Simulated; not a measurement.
# Simulated STM of Cu(100)-(3x1)-Li, hollow site, part 2 of 2

Aim: Tersoff-Hamann images and vacuum spectra of Cu(100)-(3x1)-Li, hollow site.

Plane-wave DFT, PBE-D3(BJ), built-in PAW (the session's first sound run).

So far, work function, upper face (eV): step 2 (relaxing the slab) 2.98.

**3. Band densities for the images (continued)**

Band density in the ca plane at fractional y = 0.500, with atoms of Cu and Li within 0.2 Å of it.

Ten steps, logarithmic in the rise over the least value, from '0' (0.00 × 1e-1 Å⁻³) to '9' (8.82 × 1e-1 Å⁻³), each cell a mean:
```
01222321111112222222222221110000000000000000
01234542111122343222222211100000000000000000
01236973111123786222222111000000000000000000
01247973111124797322221110000000000000000000
01235752111122565222221110000000000000000000
01223431111222232222222110000000000000000000
01122221112222221112222110000000000000000000
01222321111222222112222110000000000000000000
01234542111122343222222110000000000000000000
01246973111123786222221110000000000000000000
01247973111124797322221111000000000000000000
01235752111123564222222111000000000000000000
01223431111122232222222211100000000000000000
01122221112212222222222221110000000000000000
01222321112222222222222222111000000000000000
01234542111122343222222211111000000000000000
01236963111123786322222122111100000000000000
01247973111124897322222122111100000000000000
01235752111123564222222111111100000000000000
01223431111122232222222221111000000000000000
01122221112212222222222222111000000000000000
```
Columns run along c (16.0 Å, from fractional 0.28 to 0.93 of the cell), rows up along a (7.7 Å). Atoms in or near the plane, at fractional coordinates: Cu at (0.35, 0.17), Cu at (0.35, 0.50), Cu at (0.35, 0.83), Cu at (0.50, 0.17), Cu at (0.50, 0.50), Cu at (0.50, 0.83), Li at (0.64, 0.17).

By hand: a state at energy E under a flat barrier decays with κ = 0.512 √(barrier in eV) Å⁻¹. For the window at +0.05 V the mean barrier is 2.97 − (+0.03) = 2.94 eV, so κ = 0.88 Å⁻¹ for states at the zone centre; the fit gives 0.91 Å⁻¹. It is larger, as for states with momentum along the surface, which decay faster.

Over the biases and setpoints the corrugation runs from 1.2 to 2.0 Å.

**4. Varying the input**

A run with a changed input: it repeats the earlier run that gave the images with kpoints.mp_grid.grid from [8, 24, 1] to [2, 6, 1]; its output block differs too.

Input file input.yaml:

```yaml
crystal:
  lattice:
    - [7.6579664403, 0.0, 0.0]
    - [0.0, 2.5526554801, 0.0]
    - [0.0, 0.0, 24.3572602812]
  atoms:
    - { symbol: Cu, position: [0.1666666667, 0.5, 0.3489719247] }
    - { symbol: Cu, position: [0.5000000017, 0.5, 0.3489719247] }
    - { symbol: Cu, position: [0.8333333317, 0.5, 0.3489719247] }
    - { symbol: Cu, position: [1.7e-09, 0.0, 0.4230771393] }
    - { symbol: Cu, position: [0.3333333317, 0.0, 0.4230771393] }
    - { symbol: Cu, position: [0.6666666667, 0.0, 0.4230771393] }
    - { symbol: Cu, position: [0.1666666667, 0.5, 0.4958520266] }
    - { symbol: Cu, position: [0.5009834733, 0.5, 0.4961345278] }
    - { symbol: Cu, position: [0.8323498601, 0.5, 0.4961345278] }
    - { symbol: Cu, position: [-0.0026412325, 0.0, 0.5682892799] }
    - { symbol: Cu, position: [0.3359745659, 0.0, 0.5682892799] }
    - { symbol: Cu, position: [0.6666666667, 0.0, 0.5689561932] }
    - { symbol: Li, position: [0.1666666667, 0.5, 0.6401736987] }
kpoints:
  mp_grid: { grid: [2, 6, 1] }
hamiltonian:
  xc: pbe
  dispersion: d3bj
scf:
  occupations: { method: fermi_dirac, width: 0.05 }
  convergence: { dr2_threshold: 1.0e-09 }
  n_extra_bands: 26
efield:
  axis: 3
  dipole_correction: true
  ramp_position: 0.97
  ramp_width: 0.06
output:
  band_densities: [{ e_range: [-0.4, 0] }, { e_range: [0, 0.4] }]
  write_potential: true
  write_density: true
  volumetric_format: npy
```

Started as:

```
$ dft run input.yaml --threads 4 --pin off --max-ram 6144MiB --backend cpu --events-out ev --progress --plain --runs-dir out
```

Wall time 28 s (4 threads of Arm Neoverse V1, shared host); peak memory 1.7 GiB; 1.8 min of CPU time.

```csv
quantity,this run,earlier run,difference
"work function, upper face (eV)",3.005,2.969,0.035
"work function, lower face (eV)",4.573,4.558,0.015
dipole along the normal (e·Å),0.1694,0.1716,-0.0022
decay constant at -0.4 V (Å⁻¹),0.9300,0.9078,0.022
decay constant at +0.4 V (Å⁻¹),0.9111,0.8930,0.018
```

What moves beyond 0.01 in its unit (for the dipole 0.5 % and 5e-5 e·Å): work function, upper face (+0.0352 eV), dipole along the normal (-0.00222 e·Å), decay constant at -0.4 V (+0.0222 Å⁻¹), decay constant at +0.4 V (+0.0181 Å⁻¹) and work function, lower face (+0.0147 eV).

The change shows in the results, which are not taken further.

**5. The same run with other settings: crystal.symmetry = {"detect": false}**

Another changed input: it repeats the earlier run that gave the images with crystal.symmetry to detect: false; its output block differs too.

Changes to input.yaml since step 4:

```diff
@@ -19,4 +19,5 @@
     - { symbol: Li, position: [0.1666666667, 0.5, 0.6401736987] }
+  symmetry: { detect: false }
 kpoints:
-  mp_grid: { grid: [2, 6, 1] }
+  mp_grid: { grid: [8, 24, 1] }
 hamiltonian:
```

Elapsed: 5.9 min, on 4 threads; peak memory 4.4 GiB.

```csv
quantity,this run,earlier run,difference
"work function, upper face (eV)",2.969,2.969,1.4e-6
"work function, lower face (eV)",4.558,4.558,-9.5e-7
dipole along the normal (e·Å),0.1716,0.1716,-2.5e-7
decay constant at -0.4 V (Å⁻¹),0.9078,0.9078,5.2e-8
decay constant at +0.4 V (Å⁻¹),0.8930,0.8930,5.7e-7
```

Nothing in the table moves by 0.01 in its unit (for the dipole 0.5 % and 5e-5 e·Å).

**6. Outcome**

```
work function                                                        : 2.97 eV
filled states, sample bias -0.05 V, setpoint the mean density at 4 Å : corrugation 1.5 Å, highest 1.3 Å off the nearest upper atom (Li)
filled states, sample bias -0.4 V, setpoint the mean density at 4 Å  : corrugation 1.5 Å, highest 1.3 Å off the nearest upper atom (Li)
filled states, sample bias -1.2 V, setpoint the mean density at 4 Å  : corrugation 1.3 Å, highest 1.3 Å off the nearest upper atom (Li)
empty states, sample bias +0.05 V, setpoint the mean density at 4 Å  : corrugation 1.2 Å, highest 1.3 Å off the nearest upper atom (Li)
empty states, sample bias +0.4 V, setpoint the mean density at 4 Å   : corrugation 1.5 Å, highest 1.3 Å off the nearest upper atom (Li)
empty states, sample bias +1.2 V, setpoint the mean density at 4 Å   : corrugation 2.0 Å, highest 1.3 Å off the nearest upper atom (Li)
```

In words: The bright spots lie over a site between the upper atoms in the filled states and over a site between the upper atoms in the empty states, with corrugations from 1.2 to 2.0 Å. Between 3 and 5 Å the density falls as exp(−2κz) with κ from 0.75 to 0.92 Å⁻¹, so the current drops by a factor of 4.5 to 6.4 per ångström. Windows of 0.1 eV or less hold few states of the mesh, so their images are sensitive to sampling. The Tersoff-Hamann model takes an s-wave tip and leaves out forces between tip and sample. Images nearer than 3 Å are at the edge of what it can describe. The in-plane cell was held at the value typed in, not relaxed.

[Logs are printed without paths, hosts, clocks, repeated set-up lines and the standing remarks that a program may print on its own settings, such as how far it seeks lower states.]

[Hosts, paths, dates, database ids (printed as entryN), source tags and the programs' standing remarks are cut or masked in the printed files.]
